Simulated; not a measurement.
# YAs (honeycomb monolayer): converging the G0W0 gap, part 2 of 2

How do accuracy and time trade against each other in G0W0 on YAs (honeycomb monolayer)?

G0W0 on PBE, plane waves, PAW. Known limits of the many-body steps: not at the basis limit; coarse mesh for a sheet; no spin-orbit coupling.

So far. Step 4 (589 empty bands, screening to 70 eV): Against the run with 6×6×1 mesh, 274 empty bands, screening to 42 eV, the gap moves by +0.18 eV.

### 5. 1083 empty bands, screening to 105 eV

File input.yaml:

```yaml
crystal:
  lattice:
    - [4.6985374882, 0.0, 0.0]
    - [-2.3492687441, 4.0690528254, 0.0]
    - [0.0, 0.0, 23.2]
  atoms:
    - { symbol: "Y", position: [0.3333333333, 0.6666666667, 0.4999703186] }
    - { symbol: As, position: [0.6666666667, 0.3333333333, 0.5000296814] }
  periodic: [true, true, false]
kpoints:
  mp_grid: { grid: [6, 6, 1] }
hamiltonian:
  xc: pbe
scf:
  occupations: { method: fixed }
gw:
  n_empty_bands: 1083
  ecut_chi: 105.0
  qp_bands: [v2, c2]
  qp_kpoints: band_edges
  screening: { model: contour_deformation }
```

Launch:

```console
dft run input.yaml --threads 8 --pin off --max-ram 13824MiB --backend cpu --events-out ev --progress --plain --runs-dir out
```

Numbers of over 12 decimals in the logs are rounded to 6 here.

Log:

```text
[...]
Crystal: 2 atoms, lattice volume = 443.551 Å³
Basis set: ecut = 420 eV, 8675 PW (Γ)
Bands: 17, of which v1, the nominal top of the filled ones, is band 13 counted from 1 (12 counted from 0)
Symmetry: 6 space group operations
[...]
k-points: 7 of 36 (time reversal used)
[...]
1    15     -1.5913    -7.7496    -4.7909   -13.3863  0.6862    -0.7036    -0.7456  root
[...]
6    12     -4.8648   -14.4041     1.3817   -11.9139  0.7270    -6.0250    -5.9732  root
     6    13     -4.8379   -13.1910     0.8892   -11.3155  0.7129    -5.8645    -5.8242  root
     6    14     -2.4703    -8.8915    -3.5431   -13.2421  0.7310    -1.6421    -1.6627  root
     6    15     -2.4082    -6.6428    -3.8496   -11.2555  0.7246    -1.6226    -1.6451  root
[key lines of the parts left out:]
SCF converged after 7 iterations
Free energy (F): -8705.568800 eV
Fermi energy:    -4.496765 eV
```

Run time: 22 min. Hardware: 8 threads of Arm Neoverse V1, shared host; peak memory 8.7 GiB; 2.6 h of CPU time.

This step gave:

| Property | Result |
| --- | --- |
| bands summed | 1096 |
| plane waves in the screening matrix | 1059 |
| G0W0 gap on the mesh | 3.159 eV |
| k of the valence top | 0, -0.5, 0 |
| k of the conduction bottom | 0, 0, 0 |
| starting gap on the mesh | 1.668 eV |
| least direct G0W0 gap on the computed points | 3.578 eV |

Against the run with 6×6×1 mesh, 589 empty bands, screening to 70 eV, the gap moves by +0.11 eV.

### 6. Changing the k mesh: 3×3×1 mesh, 274 empty bands, screening to 42 eV

Only the mesh changes. It samples the long-range screening, which converges on its own terms. Bands and cutoff differ from the step before, so it is read against an earlier run that matches them.

input.yaml: that of step 5 with these lines changed.

```diff
@@ -10,3 +10,3 @@
 kpoints:
-  mp_grid: { grid: [6, 6, 1] }
+  mp_grid: { grid: [3, 3, 1] }
 hamiltonian:
@@ -16,4 +16,4 @@
 gw:
-  n_empty_bands: 1083
-  ecut_chi: 105.0
+  n_empty_bands: 274
+  ecut_chi: 42.0
   qp_bands: [v2, c2]
```

Log:

```text
[...]
Crystal: 2 atoms, lattice volume = 443.551 Å³
Basis set: ecut = 420 eV, 8675 PW (Γ)
Bands: 17, of which v1, the nominal top of the filled ones, is band 13 counted from 1 (12 counted from 0)
Symmetry: 6 space group operations
[...]
k-points: 3 of 9 (time reversal used)
[...]
1    14     -2.2473    -4.8299    -3.9271    -9.6052  0.7272    -1.3623    -1.3991  root
     1    15     -1.7314    -7.5846    -4.3697   -13.0694  0.7037    -0.5417    -0.6164  root
     2    12     -4.8670   -14.4527     1.6935   -11.9278  0.7335    -5.7242    -5.6983  root
     2    13     -4.8406   -13.2245     1.1683   -11.3172  0.7208    -5.6001    -5.5795  root
     2    14     -2.4643    -8.7910    -3.3142   -13.2353  0.7364    -1.2876    -1.3342  root
     2    15     -2.4011    -6.5930    -3.6665   -11.2512  0.7317    -1.3693    -1.4093  root
[key lines of the parts left out:]
SCF converged after 6 iterations
Free energy (F): -8705.593652 eV
Fermi energy:    -4.737212 eV
```

It took 21 s on 8 threads; peak memory 2.3 GiB; 2.1 min of CPU time.

This step gave:

```
bands summed                                 : 287
plane waves in the screening matrix          : 295
G0W0 gap on the mesh                         : 3.237 eV
k of the valence top                         : 0, 0.3333, 0
k of the conduction bottom                   : 0, 0, 0
starting gap on the mesh                     : 1.913 eV
least direct G0W0 gap on the computed points : 3.466 eV
```

Against the run with 6×6×1 mesh, 274 empty bands, screening to 42 eV, the gap moves by +0.37 eV, while the start moved by +0.25 eV. A band edge is found at another k point on this mesh.

### 7. Side by side

Times are wall times on 8 threads of Arm Neoverse V1, shared host, good to a factor of about two.

```
 mesh        files            frequency  bands summed  cutoff (eV)  start (eV)  G0W0 (eV)     time  host memory (GiB)
6×6×1  default PAW  contour deformation           109           21       1.668      2.658     14 s                1.7
6×6×1  default PAW  contour deformation           287           42       1.668      2.866     60 s                4.7
6×6×1  default PAW  contour deformation           602           70       1.668      3.045  4.4 min                 10
6×6×1  default PAW  contour deformation          1096          105       1.668      3.159   22 min                8.7
3×3×1  default PAW  contour deformation           287           42       1.913      3.237     21 s                2.3
```

How the two edges are built up, in eV (the quasiparticle level is the starting level plus Σx plus Σc less Vxc):

```
       run               edge  start      Σx     Σc     Vxc     Z     QP
 109 bands        valence top  -4.50  -16.01   1.82  -13.95  0.74  -4.74
 109 bands  conduction bottom  -2.83   -3.75  -3.14   -7.64  0.76  -2.08
 287 bands        valence top  -4.50  -16.01   1.50  -13.95  0.73  -5.05
 287 bands  conduction bottom  -2.83   -3.75  -3.24   -7.64  0.76  -2.18
 602 bands        valence top  -4.50  -16.01   1.26  -13.95  0.73  -5.29
 602 bands  conduction bottom  -2.83   -3.75  -3.30   -7.64  0.76  -2.24
1096 bands        valence top  -4.50  -16.01   1.11  -13.95  0.72  -5.44
1096 bands  conduction bottom  -2.83   -3.75  -3.34   -7.64  0.76  -2.28
```

### 8. Outcome

```json
{"109 bands, 21 eV": "2.658 eV", "287 bands, 42 eV": "2.866 eV", "602 bands, 70 eV": "3.045 eV", "1096 bands, 105 eV": "3.159 eV", "estimated limit in bands and cutoff": "3.30 eV", "mesh and start": "6×6×1, PBE"}
```

What this shows: A line in one over the bands through the two highest rungs gives 3.30 eV, +0.14 eV from the top rung; the pair below gives 3.21 eV, so the estimate is still climbing. The rungs stand 0.64 eV (109 bands), 0.43 eV (287 bands), 0.25 eV (602 bands) and 0.14 eV (1096 bands) from it. From 109 to 1096 bands the gap moves by +0.50 eV while the time grows 96-fold. Σc changes by −0.71 eV at the valence top and −0.21 eV at the conduction bottom, so the valence edge carries most of the change. On the 3×3×1 mesh in place of 6×6×1 the gap differs by +0.37 eV, of which +0.25 eV is already in the start. The mesh in the plane is coarse for a sheet; gap and any exciton binding can still move on denser ones. The many-body steps are scalar-relativistic: spin-orbit coupling is not in them.

[Paths, hosts, dates, memory and timing lines, banners, echoed tables and standing remarks are left out of the program output.]

[Logs are printed without paths, hosts, clocks, repeated set-up lines and the standing remarks that a program may print on its own settings, such as how far it seeks lower states.]

[Runs of the session that timed out or met a known fault of the program may be left out.]

[Cells called generated may have been cut or substituted from an entry of the Crystallography Open Database or the Materials Project.]

[Hosts, paths, dates, database ids (printed as entryN), source tags and the programs' standing remarks are cut or masked in the printed files.]
